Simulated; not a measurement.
# What other settings do to the phonons of NaLiC2 (built on the sites of a database entry of NaC), part 2 of 2

Wanted: the effect of changed and faulty phonon settings on NaLiC2 (built on the sites of a database entry of NaC).

DFT PBEsol, scalar-relativistic, plane waves, norm-conserving pseudopotentials.

So far, highest optical mode at the zone centre (no LO-TO term) (cm⁻¹): step 2 (linear response at the zone centre) 1875.

The structure was built from a prototype and need not be the compound's stable phase.

### Step 3. Test: a typed displacement of 0.0005 Å

The change under test: a typed displacement of 0.0005 Å. A short step drowns in force noise and a long one picks up anharmonic terms. Against the base run the input also has finite displacements, to which this key belongs, in place of linear response, in the unit cell, no field response and no Raman tensors.

input.yaml

```yaml
crystal:
  lattice:
    - [-1.9897324116, 2.5417797105, 2.9596540096]
    - [1.9897324116, -2.5417797105, 2.9596540096]
    - [1.9897324116, 2.5417797105, -2.9596540096]
  atoms:
    - { symbol: Li, position: [0.7697268851, 0.7697268851, 0.0] }
    - { symbol: Na, position: [0.2477598833, 0.2477598833, 0.0] }
    - { symbol: C, position: [0.6152913581, -0.0087433841, 0.6240347422] }
    - { symbol: C, position: [0.3672218737, -0.0087433841, 0.3759652578] }
kpoints:
  mp_grid: { grid: [8, 8, 8] }
hamiltonian:
  xc: pbesol
  pseudopotentials: { kind: nc }
scf:
  occupations: { method: fixed }
output:
  eigenvalues: true
phonons:
  method: fd
  supercell: [1, 1, 1]
  amplitude: 0.0005
```

The run is started by

```bash
> dft run input.yaml --threads 4 --pin off --max-ram 7168MiB --backend cpu --events-out ev --progress --plain --runs-dir out
```

Numbers of over 12 decimals in the logs are rounded to 6 here.

The program printed:

```text
[...]
Crystal: 4 atoms, lattice volume = 59.873 Å³
Basis set: ecut = 1197.300995 eV, 5653 PW (Γ), exchange–correlation on 100×100×100 points (8 copies of the dense FFT grid, shifted against one another)
Bands: 14, of which v1, the nominal top of the filled ones, is band 10 counted from 1 (9 counted from 0)
Symmetry: 4 space group operations
k-points: 95 of 512 (time reversal used)
[...]
SCF iter   1: F=—  HF=-1763.674243 eV  |F-HF|=—  |Δ(HF+E_count)|=         —  Δρ=8.64e-2  dr2=3.81e0  ethr=3.10e-3  ⟨swp⟩=5.0  Hψ=6757  notcnv=0  defer=178
[...]
SCF iter  10: F=-1762.220692 eV  HF=-1762.220692 eV  |F-HF|=2.05e-12  |Δ(HF+E_count)|=  7.53e-11  Δρ=7.53e-8  dr2=1.54e-12  ethr=1.00e-12  ⟨swp⟩=10.1  Hψ=9050  notcnv=0
SCF 1 converged in 10 iterations: F = -1762.220692 eV  dr2 = 1.54e-12
Symmetry: 2 space group operations
k-points: 150 of 512 (time reversal used)
[...]
iter 1 solved again at ethr=1.53e-7 eV; its pass at ethr=3.10e-3 eV (dr2=3.05e-5 eV) is discarded
[...]
SCF iter   6: F=-1762.220691 eV  HF=-1762.220691 eV  |F-HF|=1.36e-12  |Δ(HF+E_count)|=    0.00e0  Δρ=1.69e-8  dr2=1.40e-13  ethr=1.00e-12  ⟨swp⟩=6.0  Hψ=8418  notcnv=0
SCF 2 converged in 6 iterations: F = -1762.220691 eV  dr2 = 1.40e-13
[...]
SCF iter   7: F=-1762.220691 eV  HF=-1762.220691 eV  |F-HF|=2.27e-13  |Δ(HF+E_count)|=  9.09e-13  Δρ=2.67e-8  dr2=2.05e-13  ethr=1.00e-12  ⟨swp⟩=4.9  Hψ=9798  notcnv=0
SCF 3 converged in 7 iterations: F = -1762.220691 eV  dr2 = 2.05e-13
[...]
SCF iter   6: F=-1762.220691 eV  HF=-1762.220691 eV  |F-HF|=4.55e-13  |Δ(HF+E_count)|=  1.14e-12  Δρ=7.57e-8  dr2=2.43e-13  ethr=1.00e-12  ⟨swp⟩=4.2  Hψ=8842  notcnv=0
SCF 4 converged in 6 iterations: F = -1762.220691 eV  dr2 = 2.43e-13
[...]
SCF iter   6: F=-1762.220692 eV  HF=-1762.220692 eV  |F-HF|=1.59e-12  |Δ(HF+E_count)|=  6.82e-13  Δρ=1.85e-8  dr2=7.37e-14  ethr=1.00e-12  ⟨swp⟩=6.0  Hψ=8134  notcnv=0
SCF 5 converged in 6 iterations: F = -1762.220692 eV  dr2 = 7.37e-14
[...]
SCF iter   8: F=-1762.220691 eV  HF=-1762.220691 eV  |F-HF|=2.27e-13  |Δ(HF+E_count)|=  2.27e-13  Δρ=5.00e-9  dr2=9.77e-15  ethr=1.00e-12  ⟨swp⟩=5.0  Hψ=7166  notcnv=0
SCF 6 converged in 8 iterations: F = -1762.220691 eV  dr2 = 9.77e-15
[...]
SCF iter   7: F=-1762.220691 eV  HF=-1762.220691 eV  |F-HF|=9.09e-13  |Δ(HF+E_count)|=    0.00e0  Δρ=2.85e-8  dr2=3.44e-14  ethr=1.00e-12  ⟨swp⟩=5.0  Hψ=7629  notcnv=0
SCF 7 converged in 7 iterations: F = -1762.220691 eV  dr2 = 3.44e-14
[...]
SCF iter   8: F=-1762.220682 eV  HF=-1762.220682 eV  |F-HF|=4.55e-13  |Δ(HF+E_count)|=  6.82e-13  Δρ=2.72e-8  dr2=1.94e-13  ethr=1.00e-12  ⟨swp⟩=4.8  Hψ=9531  notcnv=0
SCF 8 converged in 8 iterations: F = -1762.220682 eV  dr2 = 1.94e-13
[...]
SCF iter   6: F=-1762.220682 eV  HF=-1762.220682 eV  |F-HF|=4.55e-13  |Δ(HF+E_count)|=  4.55e-13  Δρ=6.84e-8  dr2=2.15e-13  ethr=1.00e-12  ⟨swp⟩=4.4  Hψ=8654  notcnv=0
SCF 9 converged in 6 iterations: F = -1762.220682 eV  dr2 = 2.15e-13
Symmetry: 1 space group operations
k-points: 260 of 512 (time reversal used)
[...]
SCF iter   8: F=-1762.220691 eV  HF=-1762.220691 eV  |F-HF|=2.27e-13  |Δ(HF+E_count)|=    0.00e0  Δρ=5.83e-9  dr2=1.72e-14  ethr=1.00e-12  ⟨swp⟩=5.9  Hψ=12987  notcnv=0
SCF 10 converged in 8 iterations: F = -1762.220691 eV  dr2 = 1.72e-14
[...]
SCF iter   6: F=-1762.220691 eV  HF=-1762.220691 eV  |F-HF|=9.09e-13  |Δ(HF+E_count)|=  4.55e-13  Δρ=6.24e-8  dr2=1.72e-13  ethr=1.00e-12  ⟨swp⟩=5.8  Hψ=13492  notcnv=0
SCF 11 converged in 6 iterations: F = -1762.220691 eV  dr2 = 1.72e-13
SCF converged after 10 iterations
Free energy (F): -1762.220692 eV
[...]
Internal energy: -1762.220692 eV  (E = F + TS)
E sigma→0 (E₀):  -1762.220692 eV
Fermi energy:    1.058425 eV
[...]
--- Forces (eV/Å), atoms counted from 1 ---
  atom   1  Li     0.00000000     0.00000000     0.00035615
  atom   2  Na     0.00000000     0.00000000    -0.00003235
  atom   3  C      0.00000000    -0.00028367    -0.00011179
  atom   4  C      0.00000000     0.00028367    -0.00011179
  max |Σ_I F_I| component: 1.00e-4 eV/Å
--- Band table (eV; the first three rows and the last of 95) ---
  k-point 0: bands = [... 6 lower, -1.4406, -0.6499, 0.3938, 0.4890, 4.9802, 7.0546, 7.4386, 10.1191]
  k-point 1: bands = [... 6 lower, -1.6860, -0.4211, 0.2930, 0.4561, 5.1525, 6.6377, 7.6218, 9.8784]
  k-point 2: bands = [... 6 lower, -2.0053, -0.3496, 0.0830, 0.5984, 5.4035, 5.7679, 8.2608, 9.9807]
  k-point 94: bands = [... 6 lower, -2.3240, -0.9503, 0.0307, 0.4155, 7.2688, 8.0355, 8.0975, 8.8920]
--- Phonons: 10 displaced members + reference (amplitude 0.0005 Å, Σ member SCF iterations 68) ---
  symmetry images taken by strict's conditions (phonons.symmetry_images: auto; settled by no image being taken that strict refuses)
  ASR residual: 3.254e-3 → 0.000e0 eV/Å²; symmetrization residual: 5.176e-4 eV/Å²
  largest component of a force at the reference: 3.6e-4 eV/Å
  ASR residual per site (eV/Å²): 1.84e-4 3.25e-3 1.77e-4 1.77e-4
[...]
density of states and harmonic sums: on the 16×19×20 q-mesh, interpolated from the force constants of a 1×1×1 supercell (no non-analytic term)
  largest difference from the sums on the solved wave vectors: F 5.22e-1 eV, S 7.28e-4 and C_V 2.06e-4 eV/K
  zero-point energy: 0.256530 eV/cell   skipped modes (ω ≤ 0): 1865, of them read as no rigid motion or as one in doubt: 1862 (6.120e-1 modes/cell left out, lowest -42.92 cm⁻¹)   left out of the sums: 5.10e-2 of the cell's modes: C_V's classical limit lies that fraction below 3 k_B per atom; for a crystal, a wire or a layer, F and S can be off by more, and a phonons.interpolated_qmesh denser along its periods is the remedy for the sampling
```

Wall time 58 s (4 threads of Intel Xeon 6975P-C (Granite Rapids), shared host); peak memory 1.1 GiB.

This step gave:

| Item | Value |
| --- | --- |
| sum-rule residual before enforcement | 0.003254 eV/Å² |

Without the LO-TO term. Patterns of degenerate modes are one choice out of their space. The modes at Γ (shares of kinetic energy by element, %):

```csv
mode,frequency (cm⁻¹),symmetry,Li %,Na %,C %
1,0.0,acoustic,13,43,45
2,0.0,acoustic,13,43,45
3,0.0,acoustic,13,43,45
4,159.5,B2,3,15,82
5,198.5,B1,84,14,2
6,268.9,A2,0,0,100
7,269.5,A1,41,12,47
8,275.4,B1,3,43,54
9,285.8,B2,51,37,12
10,306.4,A1,46,45,9
11,365.5,B2,33,5,61
12,1874.9,A1,0,0,100
```

With finite displacements and a typed displacement of 0.0005 Å in place of linear response, the modes at Γ move by less than 0.1 cm⁻¹.

### Step 4. Test: a typed displacement of 0.03 Å

The change under test: a typed displacement of 0.03 Å. A short step drowns in force noise and a long one picks up anharmonic terms. Against the base run the input also has finite displacements, to which this key belongs, in place of linear response, in the unit cell, no field response and no Raman tensors.

Changes to input.yaml since step 3:

```diff
@@ -22,2 +22,2 @@
   supercell: [1, 1, 1]
-  amplitude: 0.0005
+  amplitude: 0.03
```

The program printed:

```text
[...]
Crystal: 4 atoms, lattice volume = 59.873 Å³
Basis set: ecut = 1197.300995 eV, 5653 PW (Γ), exchange–correlation on 100×100×100 points (8 copies of the dense FFT grid, shifted against one another)
Bands: 14, of which v1, the nominal top of the filled ones, is band 10 counted from 1 (9 counted from 0)
Symmetry: 4 space group operations
k-points: 95 of 512 (time reversal used)
[...]
SCF iter   1: F=—  HF=-1763.674243 eV  |F-HF|=—  |Δ(HF+E_count)|=         —  Δρ=8.64e-2  dr2=3.81e0  ethr=3.10e-3  ⟨swp⟩=5.0  Hψ=6757  notcnv=0  defer=178
[...]
SCF iter   9: F=-1762.220692 eV  HF=-1762.220692 eV  |F-HF|=5.84e-11  |Δ(HF+E_count)|=  5.41e-11  Δρ=4.15e-7  dr2=5.35e-11  ethr=5.00e-12  ⟨swp⟩=8.1  Hψ=7674  notcnv=0
SCF 1 converged in 9 iterations: F = -1762.220692 eV  dr2 = 5.35e-11
Symmetry: 2 space group operations
k-points: 150 of 512 (time reversal used)
[...]
SCF iter   7: F=-1762.219231 eV  HF=-1762.219231 eV  |F-HF|=9.78e-12  |Δ(HF+E_count)|=  7.05e-11  Δρ=2.62e-7  dr2=1.60e-11  ethr=1.00e-12  ⟨swp⟩=5.9  Hψ=8032  notcnv=0
SCF 2 converged in 7 iterations: F = -1762.219231 eV  dr2 = 1.60e-11
[...]
SCF iter   8: F=-1762.218963 eV  HF=-1762.218963 eV  |F-HF|=2.11e-11  |Δ(HF+E_count)|=  3.14e-11  Δρ=2.89e-7  dr2=2.08e-11  ethr=1.00e-12  ⟨swp⟩=6.0  Hψ=8386  notcnv=0
SCF 3 converged in 8 iterations: F = -1762.218963 eV  dr2 = 2.08e-11
[...]
SCF iter   7: F=-1762.218879 eV  HF=-1762.218879 eV  |F-HF|=4.50e-11  |Δ(HF+E_count)|=  2.18e-11  Δρ=3.61e-7  dr2=5.82e-11  ethr=1.00e-12  ⟨swp⟩=5.0  Hψ=7801  notcnv=0
SCF 4 converged in 7 iterations: F = -1762.218879 eV  dr2 = 5.82e-11
[...]
SCF iter   7: F=-1762.220285 eV  HF=-1762.220285 eV  |F-HF|=4.77e-12  |Δ(HF+E_count)|=  7.12e-11  Δρ=1.26e-7  dr2=6.60e-12  ethr=1.00e-12  ⟨swp⟩=5.9  Hψ=7332  notcnv=0
SCF 5 converged in 7 iterations: F = -1762.220285 eV  dr2 = 6.60e-12
[...]
SCF iter   8: F=-1762.219753 eV  HF=-1762.219753 eV  |F-HF|=1.14e-11  |Δ(HF+E_count)|=  5.55e-11  Δρ=2.12e-7  dr2=2.86e-11  ethr=1.00e-12  ⟨swp⟩=6.0  Hψ=7957  notcnv=0
SCF 6 converged in 8 iterations: F = -1762.219753 eV  dr2 = 2.86e-11
[...]
SCF iter   6: F=-1762.219792 eV  HF=-1762.219792 eV  |F-HF|=7.73e-12  |Δ(HF+E_count)|=  4.98e-10  Δρ=2.69e-7  dr2=1.76e-11  ethr=1.00e-12  ⟨swp⟩=6.0  Hψ=8301  notcnv=0
SCF 7 converged in 6 iterations: F = -1762.219792 eV  dr2 = 1.76e-11
[...]
SCF iter   8: F=-1762.183194 eV  HF=-1762.183194 eV  |F-HF|=8.87e-12  |Δ(HF+E_count)|=  1.10e-10  Δρ=7.22e-7  dr2=7.63e-11  ethr=1.00e-12  ⟨swp⟩=4.8  Hψ=10053  notcnv=0
SCF 8 converged in 8 iterations: F = -1762.183194 eV  dr2 = 7.63e-11
[...]
SCF iter   7: F=-1762.187214 eV  HF=-1762.187214 eV  |F-HF|=2.25e-11  |Δ(HF+E_count)|=  9.23e-11  Δρ=3.65e-7  dr2=3.57e-11  ethr=1.00e-12  ⟨swp⟩=6.0  Hψ=8256  notcnv=0
SCF 9 converged in 7 iterations: F = -1762.187214 eV  dr2 = 3.57e-11
Symmetry: 1 space group operations
k-points: 260 of 512 (time reversal used)
[...]
SCF iter  10: F=-1762.219617 eV  HF=-1762.219617 eV  |F-HF|=1.82e-12  |Δ(HF+E_count)|=  4.23e-11  Δρ=8.91e-8  dr2=3.66e-12  ethr=1.00e-12  ⟨swp⟩=5.0  Hψ=12222  notcnv=0
SCF 10 converged in 10 iterations: F = -1762.219617 eV  dr2 = 3.66e-12
[...]
SCF iter   7: F=-1762.219568 eV  HF=-1762.219568 eV  |F-HF|=4.77e-11  |Δ(HF+E_count)|=  2.82e-11  Δρ=3.28e-7  dr2=5.94e-11  ethr=1.00e-12  ⟨swp⟩=6.0  Hψ=14246  notcnv=0
SCF 11 converged in 7 iterations: F = -1762.219568 eV  dr2 = 5.94e-11
SCF converged after 9 iterations
Free energy (F): -1762.220692 eV
[...]
Internal energy: -1762.220692 eV  (E = F + TS)
E sigma→0 (E₀):  -1762.220692 eV
Fermi energy:    1.058422 eV
[...]
--- Forces (eV/Å), atoms counted from 1 ---
  atom   1  Li     0.00000000     0.00000000     0.00035459
  atom   2  Na     0.00000000     0.00000000    -0.00002995
  atom   3  C      0.00000000    -0.00029909    -0.00010796
  atom   4  C      0.00000000     0.00029909    -0.00010796
  max |Σ_I F_I| component: 1.09e-4 eV/Å
--- Band table (eV; the first three rows and the last of 95) ---
  k-point 0: bands = [... 6 lower, -1.4406, -0.6500, 0.3938, 0.4890, 4.9802, 7.0546, 7.4386, 10.1191]
  k-point 1: bands = [... 6 lower, -1.6860, -0.4211, 0.2930, 0.4561, 5.1525, 6.6377, 7.6218, 9.8784]
  k-point 2: bands = [... 6 lower, -2.0053, -0.3496, 0.0830, 0.5984, 5.4034, 5.7679, 8.2608, 9.9807]
  k-point 94: bands = [... 6 lower, -2.3240, -0.9503, 0.0307, 0.4155, 7.2688, 8.0355, 8.0975, 8.8920]
[...]
ASR residual: 2.035e-3 → 0.000e0 eV/Å²; symmetrization residual: 8.877e-4 eV/Å²
  largest component of a force at the reference: 3.5e-4 eV/Å
  ASR residual per site (eV/Å²): 9.33e-4 2.03e-3 1.11e-3 1.11e-3
[...]
```

It took 59 s on 4 threads; peak memory 1.1 GiB; 3.7 min of CPU time.

Numbers from this step:

| Item | Value |
| --- | --- |
| sum-rule residual before enforcement | 0.002035 eV/Å² |
| highest optical mode at the zone centre (no LO-TO term) | 1879 cm⁻¹ |
| lowest optical zone-centre mode | 161.6 cm⁻¹ |

Without the LO-TO term. Patterns of degenerate modes are one choice out of their space. The modes at Γ (shares of kinetic energy by element, %):

| mode | frequency (cm⁻¹) | symmetry | Li % | Na % | C % |
| --- | --- | --- | --- | --- | --- |
| 1 | 0.0 | acoustic | 13 | 43 | 45 |
| 2 | 0.0 | acoustic | 13 | 43 | 45 |
| 3 | 0.0 | acoustic | 13 | 43 | 45 |
| 4 | 161.6 | B2 | 3 | 15 | 82 |
| 5 | 198.6 | B1 | 84 | 14 | 2 |
| 6 | 269.8 | A1 | 41 | 12 | 47 |
| 7 | 270.8 | A2 | 0 | 0 | 100 |
| 8 | 275.6 | B1 | 3 | 43 | 54 |
| 9 | 286.1 | B2 | 51 | 37 | 12 |
| 10 | 306.5 | A1 | 46 | 45 | 9 |
| 11 | 366.1 | B2 | 33 | 5 | 61 |
| 12 | 1879.0 | A1 | 0 | 0 | 100 |

With finite displacements and a typed displacement of 0.03 Å in place of linear response, the modes at Γ move by up to 4.1 cm⁻¹.

### Step 5. Summary of results

| Item | Value |
| --- | --- |
| highest optical mode at the zone centre (no LO-TO term), base | 1875 cm⁻¹ |
| lowest optical zone-centre mode, base | 160 cm⁻¹ |
| highest optical mode at the zone centre (no LO-TO term), a typed displacement of 0.0005 Å | 1875 cm⁻¹ |
| lowest optical zone-centre mode, a typed displacement of 0.0005 Å | 160 cm⁻¹ |
| highest optical mode at the zone centre (no LO-TO term), a typed displacement of 0.03 Å | 1879 cm⁻¹ |
| lowest optical zone-centre mode, a typed displacement of 0.03 Å | 162 cm⁻¹ |

In words: Of the tests that ran, the largest move (4.1 cm⁻¹) comes with a typed displacement of 0.03 Å. With finite displacements and a typed displacement of 0.0005 Å in place of linear response, the modes at Γ move by less than 0.1 cm⁻¹. With finite displacements and a typed displacement of 0.03 Å in place of linear response, the modes at Γ move by up to 4.1 cm⁻¹. The starting cell was built on a prototype and not taken from a measurement, so the phase need not exist. These are harmonic frequencies at zero temperature: anharmonic shifts, linewidths and thermal expansion are left out.

[Logs are printed without paths, hosts, clocks, repeated set-up lines and the standing remarks that a program may print on its own settings, such as how far it seeks lower states.]

[Hosts, paths, dates, database ids (printed as entryN), source tags and the programs' standing remarks are cut or masked in the printed files.]
